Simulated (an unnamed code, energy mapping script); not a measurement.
## CrSe2 in the CdI2 structure: exchange couplings from total energies (isotropic strain to volume × 0.94)

Wanted: the magnetic order of CrSe2 in the CdI2 structure, its couplings and an estimate of its ordering temperature, by PBEsol+U (2.45 eV).

Method: PBEsol with U = 2.45 eV on Cr d, ortho-atomic projectors; plane waves, U on orthogonalised atomic orbitals unless named otherwise, collinear spin, no spin–orbit coupling, in the unnamed code.

Most raw output is cut from this account.

**1. The structure**

Symmetry: P-3m1, No. 164, trigonal system. Conventional cell: a = 3.523 Å, b = 3.523 Å, c = 5.308 Å, α = 90.00°, β = 90.00°, γ = 120.00°. Cr has 6 Se at 2.47 Å nearest. Nearest to Se lie 3 Cr at 2.47 Å. CdI2 prototype, lattice guessed from radii. Farther neighbours and most contacts between anions are not listed.

Structure file:

```cif
data_structure
_symmetry_space_group_name_H-M 'P-3m1'
_symmetry_Int_Tables_number 164
_cell_length_a 3.5226
_cell_length_b 3.5226
_cell_length_c 5.3078
_cell_angle_alpha 90.000
_cell_angle_beta 90.000
_cell_angle_gamma 120.000
_cell_volume 57.04
loop_
_atom_site_label
_atom_site_type_symbol
_atom_site_symmetry_multiplicity
_atom_site_Wyckoff_symbol
_atom_site_fract_x
_atom_site_fract_y
_atom_site_fract_z
_atom_site_occupancy
Cr1 Cr 1 a 0.00000 0.00000 0.00000 1
Se1 Se 2 d 0.33333 0.66667 0.26531 1
```

This cell was built for the study (CdI2 prototype, lattice guessed from radii), not taken from an experiment; the compound need not form in this structure.

The parent cell was relaxed beforehand in the unnamed code under PBE with U = 4.02 eV on Cr d, ortho-atomic projectors, D3(BJ) dispersion, from parallel moments.

This cell differs from the relaxed one by: isotropic strain to volume × 0.94. Atoms follow the cell and are not relaxed.

The U corrects the self-interaction that lets semilocal functionals spread d and f electrons too far. Its value here is typed, not computed.

**2. A run to fix the orbital filling**

A corrected shell can settle in several orbital fillings. One parallel run, with an occupation width a fifth wider than the orders use, therefore is to supply the occupation matrices. All orders start from them.

The input, input.yaml:

```yaml
crystal:
  lattice:
    - [3.5225896545, 0.0, 0.0]
    - [-1.7612948272, 3.0506521284, 0.0]
    - [0.0, 0.0, 5.3078418792]
  atoms:
    - { symbol: Cr, position: [0.0, 0.0, 0.0], spin: 3.0 }
    - { symbol: Se, position: [0.333333333, 0.666666667, 0.265310195] }
    - { symbol: Se, position: [0.666666667, 0.333333333, 0.734689805] }
magnetization:
  spin_polarized: true
kpoints:
  mp_grid: { grid: [12, 12, 7] }
hamiltonian:
  xc: pbesol
  hubbard:
    sites: [{ species: Cr, l: d, u_eff: 2.45 }]
    projectors: ortho-atomic
scf:
  occupations: { method: fermi_dirac, width: 0.036 }
output:
  eigenvalues: true
```

The run is started by

```
$ dft run input.yaml --threads 4 --pin off --max-ram 8192MiB --backend cpu --events-out ev --progress --plain --runs-dir out
```

Run time: 11 s. Hardware: 4 threads of Arm Neoverse V1, shared host; peak memory 0.6 GiB.

Read from the output:

```yaml
final_state: ferromagnetic
electrons_in_the_corrected_shells: 4.907 e
largest_moment: 2.79 μB
```

**3. Parallel start in cell A (6 atoms)**

The parallel order is the zero of energy for this cell and mesh.

The input, input.yaml:

```yaml
crystal:
  lattice:
    - [-3.5225896545, 0.0, 0.0]
    - [0.0, 0.0, -5.3078418792]
    - [0.0, -6.1013042567, 0.0]
  atoms:
    - { symbol: Cr, position: [0.5, 0.0, 0.5], spin: 3.0 }
    - { symbol: Cr, position: [0.0, 0.0, 0.0], spin: 3.0 }
    - { symbol: Se, position: [0.500000001, 0.734689805, 0.166666666] }
    - { symbol: Se, position: [0.0, 0.734689805, 0.666666666] }
    - { symbol: Se, position: [0.0, 0.265310195, 0.333333334] }
    - { symbol: Se, position: [0.499999999, 0.265310195, 0.833333334] }
magnetization:
  spin_polarized: true
kpoints:
  mp_grid: { grid: [10, 7, 6] }
hamiltonian:
  xc: pbesol
  hubbard:
    sites:
      - { species: Cr, l: d, u_eff: 2.45 }
      - { site: 0, l: d, u_eff: 2.45, starting_ns: [{ spin: up, occupation_matrix: cr1_major }, { spin: down, occupation_matrix: cr1_minor }] }
      - { site: 1, l: d, u_eff: 2.45, starting_ns: [{ spin: up, occupation_matrix: cr1_major }, { spin: down, occupation_matrix: cr1_minor }] }
    projectors: ortho-atomic
    occupation_matrices:
      cr1_major:
        matrix:
          - [0.954, 0.0, 0.0, 0.0, 0.0]
          - [0.0, 0.694, 0.0, 0.0, -0.167]
          - [0.0, 0.0, 0.694, -0.167, 0.0]
          - [0.0, 0.0, -0.167, 0.84, 0.0]
          - [0.0, -0.167, 0.0, 0.0, 0.84]
      cr1_minor:
        matrix:
          - [0.084, 0.0, 0.0, 0.0, 0.0]
          - [0.0, 0.238, 0.0, 0.0, 0.106]
          - [0.0, 0.0, 0.238, 0.106, 0.0]
          - [0.0, 0.0, 0.106, 0.163, 0.0]
          - [0.0, 0.106, 0.0, 0.0, 0.163]
scf:
  occupations: { method: fermi_dirac, width: 0.03 }
output:
  eigenvalues: true
```

Elapsed: 35 s, on 4 threads; peak memory 1.5 GiB; 2.3 min of CPU time.

Spin moment in the sphere by atom:

| atom | spin moment in the sphere (μB) |
| --- | --- |
| Cr1 | 2.79 |
| Cr2 | 2.79 |
| Se3 | -0.22 |
| Se4 | -0.22 |
| Se5 | -0.22 |
| Se6 | -0.22 |

The run ends ferromagnetic.

**4. Run 2 (compensated +−; cell A, 6 atoms)**

This order reverses 4 of the 6 neighbours at 3.52 Å, 0 of the 2 neighbours at 5.31 Å and 4 of the 6 neighbours at 6.10 Å, counted for an average magnetic atom.

Edit input.yaml of step 3 so:

```diff
@@ -7,3 +7,3 @@
     - { symbol: Cr, position: [0.5, 0.0, 0.5], spin: 3.0 }
-    - { symbol: Cr, position: [0.0, 0.0, 0.0], spin: 3.0 }
+    - { symbol: Cr, position: [0.0, 0.0, 0.0], spin: -3.0 }
     - { symbol: Se, position: [0.500000001, 0.734689805, 0.166666666] }
@@ -22,3 +22,3 @@
       - { site: 0, l: d, u_eff: 2.45, starting_ns: [{ spin: up, occupation_matrix: cr1_major }, { spin: down, occupation_matrix: cr1_minor }] }
-      - { site: 1, l: d, u_eff: 2.45, starting_ns: [{ spin: up, occupation_matrix: cr1_major }, { spin: down, occupation_matrix: cr1_minor }] }
+      - { site: 1, l: d, u_eff: 2.45, starting_ns: [{ spin: up, occupation_matrix: cr1_minor }, { spin: down, occupation_matrix: cr1_major }] }
     projectors: ortho-atomic
```

The job ended after 38 s (4 threads; peak memory 1.6 GiB; 2.5 min of CPU time).

Spin moment in the sphere by atom:

| atom | spin moment in the sphere (μB) |
| --- | --- |
| Cr1 | 2.75 |
| Cr2 | -2.75 |
| Se3 | 0.05 |
| Se4 | -0.05 |
| Se5 | -0.05 |
| Se6 | 0.05 |

The run ends antiferromagnetic, 75.25 meV a magnetic atom above the parallel order of its cell (energies taken at zero occupation width, not the printed F).

**5. Run 3 (parallel; cell B, 6 atoms)**

A new cell needs its own zero of energy.

This run holds the same structure in another cell (b 5.308 → 3.523 Å, c 6.101 → 10.616 Å, γ 90.0 → 120.0°).

The input, input.yaml:

```yaml
crystal:
  lattice:
    - [3.5225896545, 0.0, 0.0]
    - [-1.7612948272, 3.0506521284, 0.0]
    - [0.0, 0.0, 10.6156837585]
  atoms:
    - { symbol: Cr, position: [0.0, 0.0, 0.0], spin: 3.0 }
    - { symbol: Cr, position: [0.0, 0.0, 0.5], spin: 3.0 }
    - { symbol: Se, position: [0.333333333, 0.666666667, 0.132655098] }
    - { symbol: Se, position: [0.333333333, 0.666666667, 0.632655098] }
    - { symbol: Se, position: [0.666666667, 0.333333333, 0.367344902] }
    - { symbol: Se, position: [0.666666667, 0.333333333, 0.867344902] }
magnetization:
  spin_polarized: true
kpoints:
  mp_grid: { grid: [12, 12, 4] }
hamiltonian:
  xc: pbesol
  hubbard:
    sites:
      - { species: Cr, l: d, u_eff: 2.45 }
      - { site: 0, l: d, u_eff: 2.45, starting_ns: [{ spin: up, occupation_matrix: cr1_major }, { spin: down, occupation_matrix: cr1_minor }] }
      - { site: 1, l: d, u_eff: 2.45, starting_ns: [{ spin: up, occupation_matrix: cr1_major }, { spin: down, occupation_matrix: cr1_minor }] }
    projectors: ortho-atomic
    occupation_matrices:
      cr1_major:
        matrix:
          - [0.954, 0.0, 0.0, 0.0, 0.0]
          - [0.0, 0.694, 0.0, 0.0, -0.167]
          - [0.0, 0.0, 0.694, -0.167, 0.0]
          - [0.0, 0.0, -0.167, 0.84, 0.0]
          - [0.0, -0.167, 0.0, 0.0, 0.84]
      cr1_minor:
        matrix:
          - [0.084, 0.0, 0.0, 0.0, 0.0]
          - [0.0, 0.238, 0.0, 0.0, 0.106]
          - [0.0, 0.0, 0.238, 0.106, 0.0]
          - [0.0, 0.0, 0.106, 0.163, 0.0]
          - [0.0, 0.106, 0.0, 0.0, 0.163]
scf:
  occupations: { method: fermi_dirac, width: 0.03 }
output:
  eigenvalues: true
```

Elapsed: 20 s, on 4 threads; peak memory 1 GiB.

The run ends ferromagnetic. For each magnetic atom its energy differs from the parallel run of the first cell by 1.18 meV, an error that one common reference would have brought in.

**6. Run 4 (compensated +−; cell B, 6 atoms)**

This order reverses 0 of the 6 neighbours at 3.52 Å, 2 of the 2 neighbours at 5.31 Å and 0 of the 6 neighbours at 6.10 Å, counted for an average magnetic atom.

Edit input.yaml of step 5 so:

```diff
@@ -7,3 +7,3 @@
     - { symbol: Cr, position: [0.0, 0.0, 0.0], spin: 3.0 }
-    - { symbol: Cr, position: [0.0, 0.0, 0.5], spin: 3.0 }
+    - { symbol: Cr, position: [0.0, 0.0, 0.5], spin: -3.0 }
     - { symbol: Se, position: [0.333333333, 0.666666667, 0.132655098] }
@@ -22,3 +22,3 @@
       - { site: 0, l: d, u_eff: 2.45, starting_ns: [{ spin: up, occupation_matrix: cr1_major }, { spin: down, occupation_matrix: cr1_minor }] }
-      - { site: 1, l: d, u_eff: 2.45, starting_ns: [{ spin: up, occupation_matrix: cr1_major }, { spin: down, occupation_matrix: cr1_minor }] }
+      - { site: 1, l: d, u_eff: 2.45, starting_ns: [{ spin: up, occupation_matrix: cr1_minor }, { spin: down, occupation_matrix: cr1_major }] }
     projectors: ortho-atomic
```

Elapsed: 9.9 s, on 4 threads; peak memory 0.97 GiB; 39 s of CPU time.

The run ends antiferromagnetic, 0.52 meV a magnetic atom above the parallel order of its cell (energies taken at zero occupation width, not the printed F).

**7. Order 5: parallel, cell C of 6 atoms**

This run holds the same structure in another cell (b 3.523 → 6.101 Å, c 10.616 → 6.370 Å, α 90.0 → 118.6°, β 90.0 → 106.1°, γ 120.0 → 90.0°).

The input, input.yaml:

```yaml
crystal:
  lattice:
    - [-3.5225896545, 0.0, 0.0]
    - [0.0, 6.1013042567, 0.0]
    - [1.7612948272, -3.0506521284, -5.3078418792]
  atoms:
    - { symbol: Cr, position: [0.0, 0.0, 0.0], spin: 3.0 }
    - { symbol: Cr, position: [0.5, 0.5, 0.0], spin: 3.0 }
    - { symbol: Se, position: [0.867344903, 0.200678236, 0.734689805] }
    - { symbol: Se, position: [0.367344903, 0.700678236, 0.734689805] }
    - { symbol: Se, position: [0.132655097, 0.799321764, 0.265310195] }
    - { symbol: Se, position: [0.632655097, 0.299321764, 0.265310195] }
magnetization:
  spin_polarized: true
kpoints:
  mp_grid: { grid: [11, 7, 11] }
hamiltonian:
  xc: pbesol
  hubbard:
    sites:
      - { species: Cr, l: d, u_eff: 2.45 }
      - { site: 0, l: d, u_eff: 2.45, starting_ns: [{ spin: up, occupation_matrix: cr1_major }, { spin: down, occupation_matrix: cr1_minor }] }
      - { site: 1, l: d, u_eff: 2.45, starting_ns: [{ spin: up, occupation_matrix: cr1_major }, { spin: down, occupation_matrix: cr1_minor }] }
    projectors: ortho-atomic
    occupation_matrices:
      cr1_major:
        matrix:
          - [0.954, 0.0, 0.0, 0.0, 0.0]
          - [0.0, 0.694, 0.0, 0.0, -0.167]
          - [0.0, 0.0, 0.694, -0.167, 0.0]
          - [0.0, 0.0, -0.167, 0.84, 0.0]
          - [0.0, -0.167, 0.0, 0.0, 0.84]
      cr1_minor:
        matrix:
          - [0.084, 0.0, 0.0, 0.0, 0.0]
          - [0.0, 0.238, 0.0, 0.0, 0.106]
          - [0.0, 0.0, 0.238, 0.106, 0.0]
          - [0.0, 0.0, 0.106, 0.163, 0.0]
          - [0.0, 0.106, 0.0, 0.0, 0.163]
scf:
  occupations: { method: fermi_dirac, width: 0.03 }
output:
  eigenvalues: true
```

Run time: 59 s. Hardware: 4 threads; peak memory 2.4 GiB.

The run ends ferromagnetic. For each magnetic atom its energy differs from the parallel run of the first cell by 1.02 meV, an error that one common reference would have brought in.

**8. Compensated +− start in cell C (6 atoms)**

This order reverses 4 of the 6 neighbours at 3.52 Å, 2 of the 2 neighbours at 5.31 Å and 4 of the 6 neighbours at 6.10 Å, counted for an average magnetic atom.

Edit input.yaml of step 7 so:

```diff
@@ -7,3 +7,3 @@
     - { symbol: Cr, position: [0.0, 0.0, 0.0], spin: 3.0 }
-    - { symbol: Cr, position: [0.5, 0.5, 0.0], spin: 3.0 }
+    - { symbol: Cr, position: [0.5, 0.5, 0.0], spin: -3.0 }
     - { symbol: Se, position: [0.867344903, 0.200678236, 0.734689805] }
@@ -22,3 +22,3 @@
       - { site: 0, l: d, u_eff: 2.45, starting_ns: [{ spin: up, occupation_matrix: cr1_major }, { spin: down, occupation_matrix: cr1_minor }] }
-      - { site: 1, l: d, u_eff: 2.45, starting_ns: [{ spin: up, occupation_matrix: cr1_major }, { spin: down, occupation_matrix: cr1_minor }] }
+      - { site: 1, l: d, u_eff: 2.45, starting_ns: [{ spin: up, occupation_matrix: cr1_minor }, { spin: down, occupation_matrix: cr1_major }] }
     projectors: ortho-atomic
```

Wall time 65 s (4 threads); peak memory 2.4 GiB.

The run ends antiferromagnetic, 87.56 meV a magnetic atom above the parallel order of its cell (energies taken at zero occupation width, not the printed F).

**9. Parallel start in cell D (9 atoms)**

The input, input.yaml:

```yaml
crystal:
  lattice:
    - [0.0, 0.0, -5.3078418792]
    - [0.0, 6.1013042567, 0.0]
    - [5.2838844817, -3.0506521284, 0.0]
  atoms:
    - { symbol: Cr, position: [0.0, 0.0, 0.0], spin: 3.0 }
    - { symbol: Cr, position: [0.0, 0.333333333, 0.666666667], spin: 3.0 }
    - { symbol: Cr, position: [0.0, 0.666666667, 0.333333333], spin: 3.0 }
    - { symbol: Se, position: [0.734689805, 0.333333333, 0.0] }
    - { symbol: Se, position: [0.734689805, 0.666666667, 0.666666666] }
    - { symbol: Se, position: [0.734689805, 0.0, 0.333333333] }
    - { symbol: Se, position: [0.265310195, 0.333333333, 0.333333334] }
    - { symbol: Se, position: [0.265310195, 0.666666667, 0.0] }
    - { symbol: Se, position: [0.265310195, 0.0, 0.666666667] }
magnetization:
  spin_polarized: true
kpoints:
  mp_grid: { grid: [7, 7, 7] }
hamiltonian:
  xc: pbesol
  hubbard:
    sites:
      - { species: Cr, l: d, u_eff: 2.45 }
      - { site: 0, l: d, u_eff: 2.45, starting_ns: [{ spin: up, occupation_matrix: cr1_major }, { spin: down, occupation_matrix: cr1_minor }] }
      - { site: 1, l: d, u_eff: 2.45, starting_ns: [{ spin: up, occupation_matrix: cr1_major }, { spin: down, occupation_matrix: cr1_minor }] }
      - { site: 2, l: d, u_eff: 2.45, starting_ns: [{ spin: up, occupation_matrix: cr1_major }, { spin: down, occupation_matrix: cr1_minor }] }
    projectors: ortho-atomic
    occupation_matrices:
      cr1_major:
        matrix:
          - [0.954, 0.0, 0.0, 0.0, 0.0]
          - [0.0, 0.694, 0.0, 0.0, -0.167]
          - [0.0, 0.0, 0.694, -0.167, 0.0]
          - [0.0, 0.0, -0.167, 0.84, 0.0]
          - [0.0, -0.167, 0.0, 0.0, 0.84]
      cr1_minor:
        matrix:
          - [0.084, 0.0, 0.0, 0.0, 0.0]
          - [0.0, 0.238, 0.0, 0.0, 0.106]
          - [0.0, 0.0, 0.238, 0.106, 0.0]
          - [0.0, 0.0, 0.106, 0.163, 0.0]
          - [0.0, 0.106, 0.0, 0.0, 0.163]
scf:
  occupations: { method: fermi_dirac, width: 0.03 }
output:
  eigenvalues: true
```

The job ended after 37 s (4 threads; peak memory 1.4 GiB).

The run ends ferromagnetic. For each magnetic atom its energy differs from the parallel run of the first cell by -0.78 meV, an error that one common reference would have brought in.

[end of part 1 of 2]

[Logs and program files are shortened in this print: banners, set-up blocks, solver, clock and traceback lines can be left out without a mark of their own.]

[Logs are printed without paths, hosts, clocks, repeated set-up lines and the standing remarks that a program may print on its own settings, such as how far it seeks lower states.]

[Hosts, paths, dates, database ids (printed as entryN), source tags and the programs' standing remarks are cut or masked in the printed files.]

[Where a cell is said to come from a database of computed structures, the database is the Materials Project.]
